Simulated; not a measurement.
# CsAgMoO4 (built on the sites of a database entry of CsLiMoO4): phonons up a ladder of methods

Wanted: the same phonon run on CsAgMoO4 (built on the sites of a database entry of CsLiMoO4) at several levels of theory.

Main program and level: unnamed code; DFT PBEsol, scalar-relativistic, plane waves, PAW, in the first sound run; inputs show where later runs differ.

The structure was built from a prototype and need not be the compound's stable phase.

## Step 1: Starting point

The structure is cubic, space group F-43m (No. 216). Conventional cell: a = 8.490 Å, b = 8.490 Å, c = 8.490 Å, α = 90.00°, β = 90.00°, γ = 90.00°. Cs has 12 O at 3.53 Å nearest. Ag has 4 O at 1.89 Å nearest. Nearest to Mo lie 4 O at 1.78 Å. Nearest to O lie 1 Mo at 1.78 Å and 1 Ag at 1.89 Å and 3 Cs at 3.53 Å. Farther neighbours and most contacts between anions are not listed.

## Step 2: Rough relaxation

A rough relaxation comes first, because large forces or stress need no tight tolerances yet.

File input.yaml:

```yaml
crystal:
  lattice:
    - [0.0, 4.24493, 4.24493]
    - [4.24493, 0.0, 4.24493]
    - [4.24493, 4.24493, 0.0]
  atoms:
    - { symbol: Cs, position: [0.75, 0.75, 0.75] }
    - { symbol: Ag, position: [0.5, 0.5, 0.5] }
    - { symbol: Mo, position: [0.25, 0.25, 0.25] }
    - { symbol: O, position: [0.88636748, 0.37121084, 0.37121084] }
    - { symbol: O, position: [0.37121084, 0.37121084, 0.88636748] }
    - { symbol: O, position: [0.37121084, 0.88636748, 0.37121084] }
    - { symbol: O, position: [0.37121084, 0.37121084, 0.37121084] }
kpoints:
  mp_grid: { grid: [4, 4, 4] }
hamiltonian:
  xc: pbesol
scf:
  occupations: { method: gaussian, width: 0.1 }
output:
  forces: true
  stress: true
  eigenvalues: true
relax:
  adjacent_minimum: "off"
  f_tol: 0.05
  max_steps: 80
  cell: { stress_tol: 0.5 }
```

The run is started by

```bash
dft run input.yaml --threads 8 --pin off --max-ram 14336MiB --backend cpu --events-out ev --progress --plain --runs-dir out
```

Numbers of over 12 decimals in the logs are rounded to 6 here.

Log:

```text
The last accepted step is kept in <dir> (removed where the run ends without a failure and the disk answers)
Engine: dft, aarch64-unknown-linux-gnu
Pseudopotentials: kind: paw
Pseudopotential: Cs, paw, valence charge 9, recommended cutoff 420 eV (normal), Cs.paw
Pseudopotential: Ag, paw, valence charge 19, recommended cutoff 420 eV (normal), Ag.paw
[...]
- [0, 4.552536, 4.552536]
    - [4.552536, 0, 4.552536]
    - [4.552536, 4.552536, 0]
  atoms:
    - { symbol: Cs, position: [0.750000, 0.750000, 0.750000] }
    - { symbol: Ag, position: [0.5, 0.5, 0.5] }
    - { symbol: Mo, position: [0.25, 0.25, 0.25] }
    - { symbol: O, position: [0.914069, 0.361977, 0.361977] }
    - { symbol: O, position: [0.361977, 0.361977, 0.914069] }
    - { symbol: O, position: [0.361977, 0.914069, 0.361977] }
    - { symbol: O, position: [0.361977, 0.361977, 0.361977] }
[key lines of the parts left out:]
SCF converged after 5 iterations
Free energy (F): -20249.769125 eV
Fermi energy:    4.453899 eV
P = ⅓ Tr σ = 0.3328 GPa (3.328 kbar)
```

It took 12 s on 8 threads of Arm Neoverse N1, shared host; peak memory 0.68 GiB; 77 s of CPU time.

Relaxation path:

```
step  energy less that of the first step (eV)  largest force component (eV/Å)  pressure (GPa)  volume (Å³)
   1                                   0.0000                          2.5643           12.32       152.98
   2                                  -1.5642                          0.9781            3.52       169.90
   3                                  -1.8520                          0.1884            1.61       178.58
   4                                  -1.8790                          0.2070           -0.60       185.18
   5                                  -1.8846                          0.0071            0.03       184.88
  6*                                  -2.0468                          0.0152            1.25       184.88
   7                                  -2.0577                          0.0057            0.32       188.71
  8*                                  -2.0651                          0.0054            0.33       188.71
```

Relaxation steps marked * repeat the geometry before them on a plane-wave basis chosen anew for their cell, so energy and pressure can jump there.

The run keeps the 24 symmetry operations that it works with, so distortions that break them were not tested.

```csv
"conventional cell, symmetrised",before,after,change
a (Å),8.490,9.105,+7.2 %
b (Å),8.490,9.105,+7.2 %
c (Å),8.490,9.105,+7.2 %
volume (Å³/atom),21.85,26.96,+23.4 %
```

The atoms that moved most (Å, as changes of fractional coordinates times the final cell):

| atom | dx | dy | dz | length |
| --- | --- | --- | --- | --- |
| O7 | -0.084 | -0.084 | -0.084 | 0.146 |
| O4 | -0.084 | 0.084 | 0.084 | 0.146 |
| O5 | 0.084 | 0.084 | -0.084 | 0.146 |
| O6 | 0.084 | -0.084 | 0.084 | 0.146 |

This step gave:

```yaml
pressure: 0.3328 GPa
gap_on_the_k_mesh: 2.856 eV
volume_per_atom: 26.96 Å³
direct_gap_on_mesh: 3.472 eV
```

In this step the volume went from 21.85 to 26.96 Å³/atom.

## Step 3: Bringing the structure to rest

The cell and atoms are relaxed, since residual forces and stress would shift the frequencies.

File input.yaml:

```yaml
crystal:
  lattice:
    - [0.0, 4.5525360289, 4.5525360289]
    - [4.5525360289, 0.0, 4.5525360289]
    - [4.5525360289, 4.5525360289, 0.0]
  atoms:
    - { symbol: Cs, position: [0.75, 0.75, 0.75] }
    - { symbol: Ag, position: [0.5, 0.5, 0.5] }
    - { symbol: Mo, position: [0.25, 0.25, 0.25] }
    - { symbol: O, position: [0.9140692916, 0.3619769028, 0.3619769028] }
    - { symbol: O, position: [0.3619769028, 0.3619769028, 0.9140692916] }
    - { symbol: O, position: [0.3619769028, 0.9140692916, 0.3619769028] }
    - { symbol: O, position: [0.3619769028, 0.3619769028, 0.3619769028] }
kpoints:
  mp_grid: { grid: [4, 4, 4] }
hamiltonian:
  xc: pbesol
scf:
  occupations: { method: gaussian, width: 0.02 }
output:
  forces: true
  stress: true
  eigenvalues: true
relax:
  adjacent_minimum: "off"
  f_tol: 0.005
  max_steps: 80
  cell: { stress_tol: 0.05 }
```

Log:

```text
[...]
Crystal: 7 atoms, lattice volume = 188.708 Å³
Basis set: ecut = 420 eV, 3695 PW (Γ), exchange–correlation on 90×90×90 points (8 copies of the dense FFT grid, shifted against one another)
Bands: 40, of which v1, the nominal top of the filled ones, is band 33 counted from 1 (32 counted from 0)
Symmetry: 24 space group operations
[...]
k-points: 8 of 64 (time reversal used)
[...]
- [0, 4.565141, 4.565141]
    - [4.565141, 0, 4.565141]
    - [4.565141, 4.565141, 0]
  atoms:
    - { symbol: Cs, position: [0.750000, 0.750000, 0.750000] }
    - { symbol: Ag, position: [0.5, 0.5, 0.5] }
    - { symbol: Mo, position: [0.25, 0.25, 0.25] }
    - { symbol: O, position: [0.914795, 0.361735, 0.361735] }
    - { symbol: O, position: [0.361735, 0.361735, 0.914795] }
    - { symbol: O, position: [0.361735, 0.914795, 0.361735] }
    - { symbol: O, position: [0.361735, 0.361735, 0.361735] }
[key lines of the parts left out:]
SCF converged after 6 iterations
Free energy (F): -20249.771510 eV
Fermi energy:    4.363445 eV
P = ⅓ Tr σ = 0.0306 GPa (0.306 kbar)
```

Run time: 6.3 s. Hardware: 8 threads; peak memory 0.69 GiB.

The steps of the relaxation:

| step | energy less that of the first step (eV) | largest force component (eV/Å) | pressure (GPa) | volume (Å³) |
| --- | --- | --- | --- | --- |
| 1 | 0.0000 | 0.0054 | 0.33 | 188.71 |
| 2 | 0.0003 | 0.0106 | 0.09 | 189.73 |
| 3 | 0.0010 | 0.0009 | 0.00 | 190.28 |
| 4* | -0.0024 | 0.0010 | 0.03 | 190.28 |

Relaxation steps marked * repeat the geometry before them on a plane-wave basis chosen anew for their cell, so energy and pressure can jump there.

Forces are held to the 24 operations that the run works with; a distortion that breaks them can't arise in this run.

```csv
"conventional cell, symmetrised",before,after,change
a (Å),9.105,9.130,+0.3 %
b (Å),9.105,9.130,+0.3 %
c (Å),9.105,9.130,+0.3 %
volume (Å³/atom),26.96,27.18,+0.8 %
```

This step gave:

- pressure: 0.03058 GPa
- gap on the k-mesh: 2.874 eV
- volume per atom: 27.18 Å³
- direct gap on mesh: 3.491 eV

In this step the volume went from 26.96 to 27.18 Å³/atom.

## Step 4: Relaxing to small forces for the phonons

Phonons need a cell at rest on their own settings, so the relaxation is repeated with tight tolerances on forces and stress on the k mesh and occupations of the first response run.

File input.yaml:

```yaml
crystal:
  lattice:
    - [0.0, 4.5651411991, 4.5651411991]
    - [4.5651411991, 0.0, 4.5651411991]
    - [4.5651411991, 4.5651411991, 0.0]
  atoms:
    - { symbol: Cs, position: [0.75, 0.75, 0.75] }
    - { symbol: Ag, position: [0.5, 0.5, 0.5] }
    - { symbol: Mo, position: [0.25, 0.25, 0.25] }
    - { symbol: O, position: [0.9147950652, 0.3617349783, 0.3617349783] }
    - { symbol: O, position: [0.3617349783, 0.3617349783, 0.9147950652] }
    - { symbol: O, position: [0.3617349783, 0.9147950652, 0.3617349783] }
    - { symbol: O, position: [0.3617349783, 0.3617349783, 0.3617349783] }
kpoints:
  mp_grid: { grid: [4, 4, 4] }
hamiltonian:
  xc: pbesol
scf:
  occupations: { method: fixed }
output:
  forces: true
  stress: true
  eigenvalues: true
relax:
  adjacent_minimum: "off"
  f_tol: 0.001
  max_steps: 60
  cell: { stress_tol: 0.01 }
```

Log:

```text
[...]
Crystal: 7 atoms, lattice volume = 190.280 Å³
Basis set: ecut = 420 eV, 3719 PW (Γ), exchange–correlation on 90×90×90 points (8 copies of the dense FFT grid, shifted against one another)
Bands: 40, of which v1, the nominal top of the filled ones, is band 33 counted from 1 (32 counted from 0)
Symmetry: 24 space group operations
[...]
k-points: 8 of 64 (time reversal used)
[...]
- [4.565837, 0, 4.565837]
    - [4.565837, 4.565837, 0]
  atoms:
    - { symbol: Cs, position: [0.75, 0.75, 0.75] }
    - { symbol: Ag, position: [0.500000, 0.500000, 0.500000] }
    - { symbol: Mo, position: [0.250000, 0.250000, 0.250000] }
    - { symbol: O, position: [0.914822, 0.361726, 0.361726] }
    - { symbol: O, position: [0.361726, 0.361726, 0.914822] }
    - { symbol: O, position: [0.361726, 0.914822, 0.361726] }
    - { symbol: O, position: [0.361726, 0.361726, 0.361726] }
[key lines of the parts left out:]
SCF converged after 8 iterations
Free energy (F): -20249.771373 eV
Fermi energy:    2.921325 eV
P = ⅓ Tr σ = 0.0091 GPa (0.091 kbar)
```

Wall time 5 s (8 threads); peak memory 0.68 GiB; 33 s of CPU time.

Little changed from the start: no atom moved by 0.005 Å and no cell edge by 0.1 %.

Numbers from this step:

| Property | Result |
| --- | --- |
| pressure | 0.009126 GPa |
| gap on the k-mesh | 2.875 eV |
| volume per atom | 27.20 Å³ |
| direct gap on mesh | 3.492 eV |

The largest force component left is 0.66 meV/Å and the pressure is 0.009 GPa, within the tolerances set. The cell now holds 27.20 Å³/atom.

[end of part 1 of 4]

[Logs are printed without paths, hosts, clocks, repeated set-up lines and the standing remarks that a program may print on its own settings, such as how far it seeks lower states.]

[Hosts, paths, dates, database ids (printed as entryN), source tags and the programs' standing remarks are cut or masked in the printed files.]
